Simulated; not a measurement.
Computed results, one entry a study.

```
Sb2Se3 quintuple layer monolayer in a perpendicular field
1.0
     4.00740    0.00000    0.00000
    -2.00370    3.47051    0.00000
     0.00000    0.00000   24.89194
Se Sb
3 2
Direct
  0.33333 0.66667 0.36156
  0.00000 0.00000 0.50000
  0.66667 0.33333 0.63844
  0.66667 0.33333 0.42442
  0.33333 0.66667 0.57558
# method: plane-wave DFT, PBE-D3(BJ), built-in PAW (set soft_1); PAW set soft_1 (and 1 further level or step)
# program: unnamed code
# settings of one run: cutoff 420 eV, 12×12×1 k-mesh, smearing width 0.02585 eV, 1 layers, stack Sb2Se3 quintuple layer monolayer, PAW set soft 1
# cost: 4 runs, 3.9 min in all on 2 threads of Arm Neoverse V1, shared host (the runs of this entry)
# notes: The program’s warnings: xc potential rough in thin density. Semilocal functionals give gaps that are too small, and excitons are not included. Spin-orbit coupling is left out, which matters for the bands of elements this heavy.
# gap without field: 0.604 eV
# ionisation energy, upper face: 5.41 eV
# electron affinity, upper face: 4.81 eV
# equivalent conductor thickness, atoms held: 8.93 Å
```

[Logs are printed without paths, hosts, clocks, repeated set-up lines and the standing remarks that a program may print on its own settings, such as how far it seeks lower states.]

[Hosts, paths, dates, database ids (printed as entryN), source tags and the programs' standing remarks are cut or masked in the printed files.]

[Maps of the electrostatic potential energy from the program leave out the sawtooth potential of an applied field or a dipole correction, so their vacuum need not be flat; planar profiles and work functions include it.]
